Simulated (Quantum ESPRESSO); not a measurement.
# GaBAs2 (invented, CuAu-ordered zincblende type): deformation potentials from strained cells

What does a small strain do to the gap and valleys of GaBAs2 (invented, CuAu-ordered zincblende type)? The cell was relaxed beforehand at this level; its volume lies 5.3 % over that of the starting entry.

Method: DFT PBE, scalar-relativistic, plane waves, SSSP efficiency pseudopotentials, in Quantum ESPRESSO 7.5.

This is a report of a sequence of runs, with most program output left out.

**1. The starting structure**

Symmetry: P-4m2, No. 115, tetragonal system. The conventional cell has a = 3.694 Å, b = 3.694 Å, c = 5.416 Å, α = 90.00°, β = 90.00°, γ = 90.00°. B has 4 As at 2.18 Å nearest. Ga has 4 As at 2.42 Å nearest. Nearest to As lie 2 B at 2.18 Å and 2 Ga at 2.42 Å. Farther neighbours are not listed.

Structure file:

```cif
data_structure
_symmetry_space_group_name_H-M 'P 1'
_symmetry_Int_Tables_number 1
_cell_length_a 3.6938
_cell_length_b 3.6938
_cell_length_c 5.4157
_cell_angle_alpha 90.000
_cell_angle_beta 90.000
_cell_angle_gamma 90.000
_cell_volume 73.89
loop_
_atom_site_label
_atom_site_type_symbol
_atom_site_fract_x
_atom_site_fract_y
_atom_site_fract_z
_atom_site_occupancy
B1 B 0.00000 0.00000 0.00000 1
Ga2 Ga 0.50000 0.50000 0.50000 1
As3 As 0.00000 0.50000 0.21216 1
As4 As 0.50000 0.00000 0.78784 1
```

**2. Ground state**

The self-consistent density of the unstrained cell, on which its band runs build.

scf.in

```
&CONTROL
  calculation = 'scf'
  prefix      = 'x'
  outdir      = './tmp'
  pseudo_dir  = './pseudo'
  tprnfor     = .true.
  tstress     = .true.
/
&SYSTEM
  ibrav       = 0
  nat         = 4
  ntyp        = 3
  ecutwfc     = 60.0
  ecutrho     = 480.0
  occupations = 'fixed'
  nbnd        = 15
/
&ELECTRONS
  conv_thr         = 1.0d-12
  mixing_beta      = 0.7
  electron_maxstep = 100
/
ATOMIC_SPECIES
 B      10.8100  B.upf
 Ga     69.7230  Ga.upf
 As     74.9216  As.upf
CELL_PARAMETERS angstrom
     3.693808353    0.000000000    0.000000000
     0.000000000    3.693808353    0.000000000
     0.000000000    0.000000000    5.415677181
ATOMIC_POSITIONS crystal
 B      0.000000000   0.000000000   0.000000000
 Ga     0.500000000   0.500000000   0.500000000
 As     0.000000000   0.500000000   0.212161112
 As     0.500000000   0.000000000   0.787838888
K_POINTS automatic
 6 6 6 0 0 0
```

On the command line:

```
$ OMP_NUM_THREADS=1 mpirun -n 4 pw.x -nk 4 -in scf.in > scf.out
```

The job ended after 33 s (4 MPI ranks of Arm Neoverse V1, shared host; peak memory 0.18 GiB; 2.2 min of CPU time).

Numbers from this step:

* free energy: -4363.5401 eV
* energy per atom: -1090.8850 eV
* volume per atom: 18.47 Å³
* pressure: -0.04267 GPa
* gap on the ground-state mesh: 0.4247 eV

At this level the gap is 0.42 eV on the k-mesh of the self-consistent run, which can miss the band edges.

**3. Curvature at the band edges**

Central differences along 13 directions give the curvature at each extremum. Two step lengths are used, which the caption names.

bands.in

```
&CONTROL
  verbosity = 'high'
  calculation = 'bands'
  prefix      = 'x'
  outdir      = './tmp'
  pseudo_dir  = './pseudo'
/
&SYSTEM
  nbnd = 23
  ibrav       = 0
  nat         = 4
  ntyp        = 3
  ecutwfc     = 60.0
  ecutrho     = 480.0
  occupations = 'fixed'
/
&ELECTRONS
  diago_full_acc = .true.
  diago_thr_init = 1.0d-9
  conv_thr         = 1.0d-12
  mixing_beta      = 0.7
  electron_maxstep = 100
/
ATOMIC_SPECIES
 B      10.8100  B.upf
 Ga     69.7230  Ga.upf
 As     74.9216  As.upf
CELL_PARAMETERS angstrom
     3.693808353    0.000000000    0.000000000
     0.000000000    3.693808353    0.000000000
     0.000000000    0.000000000    5.415677181
ATOMIC_POSITIONS crystal
 B      0.000000000   0.000000000   0.000000000
 Ga     0.500000000   0.500000000   0.500000000
 As     0.000000000   0.500000000   0.212161112
 As     0.500000000   0.000000000   0.787838888
K_POINTS crystal
 212
  -0.500000000 -0.500000000  0.000000000 1
  -0.476484486 -0.500000000  0.000000000 1
  -0.500000000 -0.476484486  0.000000000 1
  -0.500000000 -0.500000000  0.034477272 1
  -0.483372020 -0.483372020  0.000000000 1
  -0.483372020 -0.516627980  0.000000000 1
  -0.483372020 -0.500000000  0.024379113 1
  -0.483372020 -0.500000000 -0.024379113 1
      [... 204 more points cut here ...]
```

On the command line:

```
$ OMP_NUM_THREADS=1 mpirun -n 4 pw.x -nk 4 -in bands.in > bands.out
```

It took 3.4 min on 4 MPI ranks; peak memory 0.13 GiB; 14 min of CPU time.

This step gave:

| Item | Value |
| --- | --- |
| gap | 0.4246 eV |
| least direct gap at the extrema | 0.639 eV |

Principal masses from central differences at 0.008 and 0.03 1/Å; none where several bands meet, where no mass tensor could be fitted or where the gap at the point is too small for a parabola; 0.04 and 0.08 1/Å away from Γ, extrapolated to zero step, since the plane-wave count jumps with k. Band extrema:

```csv
band,point,k1,k2,k3,valleys in the zone,degeneracy,E - E_VBM (eV),direct gap there (eV),m1 (m_e),m2 (m_e),m3 (m_e),DOS mass of one valley (m_e),conductivity mass (m_e),non-parabolicity (1/eV)
conduction,M,-0.5,-0.5,0,1,1,0.4246,3.576,0.161,0.331,0.331,0.26,0.245,-
conduction,R,0,-0.5,-0.5,2,1,0.5885,1.341,0.15,0.219,0.464,0.248,0.224,-
conduction,Γ,0,0,0,1,1,0.639,0.639,0.122,0.122,0.15,0.131,0.13,-
valence,Γ,0,0,0,1,2,0,0.639,-,-,-,-,-,-
```

The refined gap is 0.425 eV, within a few meV of the value on the ground-state mesh.

**4. Ground state of the strained cell: uniform, +1 %**

Uniform scaling of the cell gives the volume potentials and the stiffness against it.

The cell differs from the one that the last finished run ended in (a 3.694 → 3.731 Å, b 3.694 → 3.731 Å, c 5.416 → 5.470 Å).

relax.in

```
&CONTROL
  calculation   = 'relax'
  prefix        = 'x'
  outdir        = './tmp'
  pseudo_dir    = './pseudo'
  tprnfor       = .true.
  tstress       = .true.
  forc_conv_thr = 1.5d-04
  etot_conv_thr = 1.0d-06
  nstep         = 40
/
&SYSTEM
  ibrav       = 0
  nat         = 4
  ntyp        = 3
  ecutwfc     = 60.0
  ecutrho     = 480.0
  occupations = 'fixed'
  nbnd        = 15
/
&ELECTRONS
  conv_thr         = 1.0d-10
  mixing_beta      = 0.7
  electron_maxstep = 100
/
&IONS
/
ATOMIC_SPECIES
 B      10.8100  B.upf
 Ga     69.7230  Ga.upf
 As     74.9216  As.upf
CELL_PARAMETERS angstrom
     3.730746437    0.000000000    0.000000000
     0.000000000    3.730746437    0.000000000
     0.000000000    0.000000000    5.469833953
ATOMIC_POSITIONS crystal
 B      0.000000000   0.000000000   0.000000000
 Ga     0.500000000   0.500000000   0.500000000
 As     0.000000000   0.500000000   0.212161112
 As     0.500000000   0.000000000   0.787838888
K_POINTS automatic
 6 6 6 0 0 0
```

On the command line:

```
$ OMP_NUM_THREADS=1 mpirun -n 4 pw.x -nk 4 -in relax.in > relax.out
```

Elapsed: 74 s, on 4 MPI ranks; peak memory 0.18 GiB; 4.9 min of CPU time.

No atom moved by 0.005 Å in the relaxation.

**5. Strained cell: uniform, +1 %**

The levels at the band extrema in this cell.

bands.in

```
&CONTROL
  verbosity = 'high'
  calculation   = 'bands'
  prefix        = 'x'
  outdir        = './tmp'
  pseudo_dir    = './pseudo'
/
&SYSTEM
  nbnd = 21
  ibrav       = 0
  nat         = 4
  ntyp        = 3
  ecutwfc     = 60.0
  ecutrho     = 480.0
  occupations = 'fixed'
/
&ELECTRONS
  diago_full_acc = .true.
  diago_thr_init = 1.0d-9
  conv_thr         = 1.0d-10
  mixing_beta      = 0.7
  electron_maxstep = 100
/
ATOMIC_SPECIES
 B      10.8100  B.upf
 Ga     69.7230  Ga.upf
 As     74.9216  As.upf
CELL_PARAMETERS angstrom
     3.730746437    0.000000000    0.000000000
     0.000000000    3.730746437    0.000000000
     0.000000000    0.000000000    5.469833953
ATOMIC_POSITIONS crystal
 B      0.000000000   0.000000000   0.000000000
 Ga     0.500000000   0.500000000   0.500000000
 As     0.000000000   0.500000000   0.212507689
 As     0.500000000   0.000000000   0.787492311
K_POINTS crystal
 5
   0.500000000  0.500000000  0.000000000 1
   0.000000000  0.500000000  0.500000000 1
   0.500000000  0.000000000  0.500000000 1
   0.000000000  0.000000000  0.000000000 1
   0.000000000  0.000000000  0.000000000 1
```

On the command line:

```
$ OMP_NUM_THREADS=1 mpirun -n 4 pw.x -nk 4 -in bands.in > bands.out
```

Run time: 8.7 s. Hardware: 4 MPI ranks; peak memory 0.17 GiB.

From the highest filled level of the list; bands 1 to 13 are filled. Levels at the listed points:

```csv
k1,k2,k3,band 11 (eV),band 12 (eV),band 13 (eV),band 14 (eV),band 15 (eV),band 16 (eV)
0.5,0.5,0,-3.53,-3.53,-3.038,0.4698,1.032,1.032
0,0.5,0.5,-1.814,-1.798,-0.7253,0.5173,1.008,3.305
0.5,0,0.5,-1.814,-1.798,-0.7253,0.5173,1.008,3.305
0,0,0,-0.5642,0,0,0.5404,0.7488,1.802
0,0,0,-0.5642,0,0,0.5404,0.7488,1.802
```

**6. Ground state of the strained cell: uniform, -1 %**

The opposite sign, so that central differences cancel the even orders.

The cell differs from the one that the last finished run ended in (a 3.731 → 3.657 Å, b 3.731 → 3.657 Å, c 5.470 → 5.362 Å).

relax.in: that of step 4 with these lines changed.

```diff
@@ -32,5 +32,5 @@
 CELL_PARAMETERS angstrom
-     3.730746437    0.000000000    0.000000000
-     0.000000000    3.730746437    0.000000000
-     0.000000000    0.000000000    5.469833953
+     3.656870269    0.000000000    0.000000000
+     0.000000000    3.656870269    0.000000000
+     0.000000000    0.000000000    5.361520409
 ATOMIC_POSITIONS crystal
```

On the command line:

```
$ OMP_NUM_THREADS=1 mpirun -n 4 pw.x -nk 4 -in relax.in > relax.out
```

Elapsed: 69 s, on 4 MPI ranks; peak memory 0.17 GiB.

Hardly anything moved in the relaxation; the energy changed by under 0.2 meV an atom.

A gap read on the k-mesh alone can miss the band edges.

**7. Strained cell: uniform, -1 %**

bands.in: that of step 5 with these lines changed.

```diff
@@ -28,5 +28,5 @@
 CELL_PARAMETERS angstrom
-     3.730746437    0.000000000    0.000000000
-     0.000000000    3.730746437    0.000000000
-     0.000000000    0.000000000    5.469833953
+     3.656870269    0.000000000    0.000000000
+     0.000000000    3.656870269    0.000000000
+     0.000000000    0.000000000    5.361520409
 ATOMIC_POSITIONS crystal
@@ -34,4 +34,4 @@
  Ga     0.500000000   0.500000000   0.500000000
- As     0.000000000   0.500000000   0.212507689
- As     0.500000000   0.000000000   0.787492311
+ As     0.000000000   0.500000000   0.211813827
+ As     0.500000000   0.000000000   0.788186173
 K_POINTS crystal
```

On the command line:

```
$ OMP_NUM_THREADS=1 mpirun -n 4 pw.x -nk 4 -in bands.in > bands.out
```

The job ended after 7.9 s (4 MPI ranks; peak memory 0.17 GiB; 31 s of CPU time).

From the highest filled level of the list; bands 1 to 13 are filled. Levels at the listed points:

| k1 | k2 | k3 | band 11 (eV) | band 12 (eV) | band 13 (eV) | band 14 (eV) | band 15 (eV) | band 16 (eV) |
| --- | --- | --- | --- | --- | --- | --- | --- | --- |
| 0.5 | 0.5 | 0 | -3.788 | -3.788 | -3.269 | 0.3757 | 0.9062 | 0.9062 |
| 0 | 0.5 | 0.5 | -1.95 | -1.931 | -0.7799 | 0.6629 | 1.224 | 3.271 |
| 0.5 | 0 | 0.5 | -1.95 | -1.931 | -0.7799 | 0.6629 | 1.224 | 3.271 |
| 0 | 0 | 0 | -0.6142 | 0 | 0 | 0.6389 | 0.7032 | 2.076 |
| 0 | 0 | 0 | -0.6142 | 0 | 0 | 0.6389 | 0.7032 | 2.076 |

**8. Ground state of the strained cell: along x, +1 %**

A stretch along x gives the potentials and stresses for that axis.

The cell differs from the one that the last finished run ended in (a 3.657 → 3.731 Å, b 3.657 → 3.694 Å, c 5.362 → 5.416 Å).

relax.in: that of step 6 with these lines changed.

```diff
@@ -32,5 +32,5 @@
 CELL_PARAMETERS angstrom
-     3.656870269    0.000000000    0.000000000
-     0.000000000    3.656870269    0.000000000
-     0.000000000    0.000000000    5.361520409
+     3.730746437    0.000000000    0.000000000
+     0.000000000    3.693808353    0.000000000
+     0.000000000    0.000000000    5.415677181
 ATOMIC_POSITIONS crystal
```

On the command line:

```
$ OMP_NUM_THREADS=1 mpirun -n 4 pw.x -nk 4 -in relax.in > relax.out
```

Wall time 3 min (4 MPI ranks); peak memory 0.18 GiB; 12 min of CPU time.

Hardly anything moved in the relaxation; the energy changed by under 0.2 meV an atom.

**9. Strained cell: along x, +1 %**

bands.in: that of step 7 with these lines changed.

```diff
@@ -28,10 +28,10 @@
 CELL_PARAMETERS angstrom
-     3.656870269    0.000000000    0.000000000
-     0.000000000    3.656870269    0.000000000
-     0.000000000    0.000000000    5.361520409
+     3.730746437    0.000000000    0.000000000
+     0.000000000    3.693808353    0.000000000
+     0.000000000    0.000000000    5.415677181
 ATOMIC_POSITIONS crystal
- B      0.000000000   0.000000000   0.000000000
- Ga     0.500000000   0.500000000   0.500000000
- As     0.000000000   0.500000000   0.211813827
- As     0.500000000   0.000000000   0.788186173
+ B      0.000000000   0.000000000  -0.000066612
+ Ga     0.500000000   0.500000000   0.499183266
+ As     0.000000000   0.500000000   0.212783455
+ As     0.500000000   0.000000000   0.788099891
 K_POINTS crystal
```

On the command line:

```
$ OMP_NUM_THREADS=1 mpirun -n 4 pw.x -nk 4 -in bands.in > bands.out
```

Wall time 9.1 s (4 MPI ranks); peak memory 0.17 GiB; 36 s of CPU time.

From the highest filled level of the list; bands 1 to 13 are filled. Levels at the listed points:

```csv
k1,k2,k3,band 11 (eV),band 12 (eV),band 13 (eV),band 14 (eV),band 15 (eV),band 16 (eV)
0.5,0.5,0,-3.647,-3.624,-3.133,0.4298,0.947,1.003
0,0.5,0.5,-1.877,-1.87,-0.859,0.4658,1.046,3.29
0.5,0,0.5,-1.854,-1.83,-0.7417,0.585,1.095,3.287
0,0,0,-0.5938,-0.0901,0,0.5344,0.6932,1.83
0,0,0,-0.5938,-0.0901,0,0.5344,0.6932,1.83
```

**10. Ground state of the strained cell: along x, -1 %**

The same strain reversed: the difference of the two runs gives the linear term.

The cell differs from the one that the last finished run ended in (a 3.731 → 3.657 Å).

relax.in: that of step 8 with these lines changed.

```diff
@@ -32,3 +32,3 @@
 CELL_PARAMETERS angstrom
-     3.730746437    0.000000000    0.000000000
+     3.656870269    0.000000000    0.000000000
      0.000000000    3.693808353    0.000000000
```

On the command line:

```
$ OMP_NUM_THREADS=1 mpirun -n 4 pw.x -nk 4 -in relax.in > relax.out
```

The job ended after 2.5 min (4 MPI ranks; peak memory 0.18 GiB; 9.8 min of CPU time).

Hardly anything moved in the relaxation; the energy changed by under 0.2 meV an atom.

**11. Strained cell: along x, -1 %**

bands.in: that of step 9 with these lines changed.

```diff
@@ -28,3 +28,3 @@
 CELL_PARAMETERS angstrom
-     3.730746437    0.000000000    0.000000000
+     3.656870269    0.000000000    0.000000000
      0.000000000    3.693808353    0.000000000
@@ -32,6 +32,6 @@
 ATOMIC_POSITIONS crystal
- B      0.000000000   0.000000000  -0.000066612
- Ga     0.500000000   0.500000000   0.499183266
- As     0.000000000   0.500000000   0.212783455
- As     0.500000000   0.000000000   0.788099891
+ B      0.000000000   0.000000000   0.000112614
+ Ga     0.500000000   0.500000000   0.500821479
+ As     0.000000000   0.500000000   0.211525094
+ As     0.500000000   0.000000000   0.787540812
 K_POINTS crystal
```

On the command line:

```
$ OMP_NUM_THREADS=1 mpirun -n 4 pw.x -nk 4 -in bands.in > bands.out
```

Run time: 8.6 s. Hardware: 4 MPI ranks; peak memory 0.17 GiB; 34 s of CPU time.

From the highest filled level of the list; bands 1 to 13 are filled. Levels at the listed points:

```
 k1   k2   k3  band 11 (eV)  band 12 (eV)  band 13 (eV)  band 14 (eV)  band 15 (eV)  band 16 (eV)
0.5  0.5    0        -3.785        -3.762        -3.267        0.3234        0.8418        0.8981
  0  0.5  0.5        -1.984        -1.955       -0.7362        0.6158         1.081         3.199
0.5    0  0.5        -2.004        -1.993       -0.8587        0.4955         1.036         3.193
  0    0    0       -0.6852       -0.0986             0        0.5572        0.6951         1.902
  0    0    0       -0.6852       -0.0986             0        0.5572        0.6951         1.902
```

**12. Ground state of the strained cell: along z, +1 %**

A stretch along z gives the potentials and stresses for that axis.

The cell differs from the one that the last finished run ended in (a 3.657 → 3.694 Å, c 5.416 → 5.470 Å).

relax.in: that of step 10 with these lines changed.

```diff
@@ -32,5 +32,5 @@
 CELL_PARAMETERS angstrom
-     3.656870269    0.000000000    0.000000000
+     3.693808353    0.000000000    0.000000000
      0.000000000    3.693808353    0.000000000
-     0.000000000    0.000000000    5.415677181
+     0.000000000    0.000000000    5.469833953
 ATOMIC_POSITIONS crystal
```

On the command line:

```
$ OMP_NUM_THREADS=1 mpirun -n 4 pw.x -nk 4 -in relax.in > relax.out
```

Run time: 32 s. Hardware: 4 MPI ranks; peak memory 0.18 GiB.

**13. Strained cell: along z, +1 %**

bands.in: that of step 11 with these lines changed.

```diff
@@ -28,10 +28,10 @@
 CELL_PARAMETERS angstrom
-     3.656870269    0.000000000    0.000000000
+     3.693808353    0.000000000    0.000000000
      0.000000000    3.693808353    0.000000000
-     0.000000000    0.000000000    5.415677181
+     0.000000000    0.000000000    5.469833953
 ATOMIC_POSITIONS crystal
- B      0.000000000   0.000000000   0.000112614
- Ga     0.500000000   0.500000000   0.500821479
- As     0.000000000   0.500000000   0.211525094
- As     0.500000000   0.000000000   0.787540812
+ B      0.000000000   0.000000000   0.000000000
+ Ga     0.500000000   0.500000000   0.500000000
+ As     0.000000000   0.500000000   0.212161112
+ As     0.500000000   0.000000000   0.787838888
 K_POINTS crystal
```

On the command line:

```
$ OMP_NUM_THREADS=1 mpirun -n 4 pw.x -nk 4 -in bands.in > bands.out
```

Run time: 8.7 s. Hardware: 4 MPI ranks; peak memory 0.17 GiB; 34 s of CPU time.

From the highest filled level of the list; bands 1 to 13 are filled. Levels at the listed points:

```csv
k1,k2,k3,band 11 (eV),band 12 (eV),band 13 (eV),band 14 (eV),band 15 (eV),band 16 (eV)
0.5,0.5,0,-3.661,-3.661,-3.165,0.3703,0.9332,0.9332
0,0.5,0.5,-1.937,-1.916,-0.718,0.5482,0.9984,3.222
0.5,0,0.5,-1.937,-1.916,-0.718,0.5482,0.9984,3.222
0,0,0,-0.6521,0,0,0.6094,0.7258,1.866
0,0,0,-0.6521,0,0,0.6094,0.7258,1.866
```

**14. Ground state of the strained cell: along z, -1 %**

The cell differs from the one that the last finished run ended in (c 5.470 → 5.362 Å).

relax.in: that of step 12 with these lines changed.

```diff
@@ -34,3 +34,3 @@
      0.000000000    3.693808353    0.000000000
-     0.000000000    0.000000000    5.469833953
+     0.000000000    0.000000000    5.361520409
 ATOMIC_POSITIONS crystal
```

On the command line:

```
$ OMP_NUM_THREADS=1 mpirun -n 4 pw.x -nk 4 -in relax.in > relax.out
```

The job ended after 30 s (4 MPI ranks; peak memory 0.18 GiB).

**15. Strained cell: along z, -1 %**

bands.in: that of step 13 with these lines changed.

```diff
@@ -30,3 +30,3 @@
      0.000000000    3.693808353    0.000000000
-     0.000000000    0.000000000    5.469833953
+     0.000000000    0.000000000    5.361520409
 ATOMIC_POSITIONS crystal
```

On the command line:

```
$ OMP_NUM_THREADS=1 mpirun -n 4 pw.x -nk 4 -in bands.in > bands.out
```

Elapsed: 8.2 s, on 4 MPI ranks; peak memory 0.17 GiB.

[end of part 1 of 2]

[Launcher and loader lines and one remark on files are left out of these logs.]

[Logs are printed without paths, hosts, clocks, repeated set-up lines and the standing remarks that a program may print on its own settings, such as how far it seeks lower states.]

[Hosts, paths, dates, database ids (printed as entryN), source tags and the programs' standing remarks are cut or masked in the printed files.]
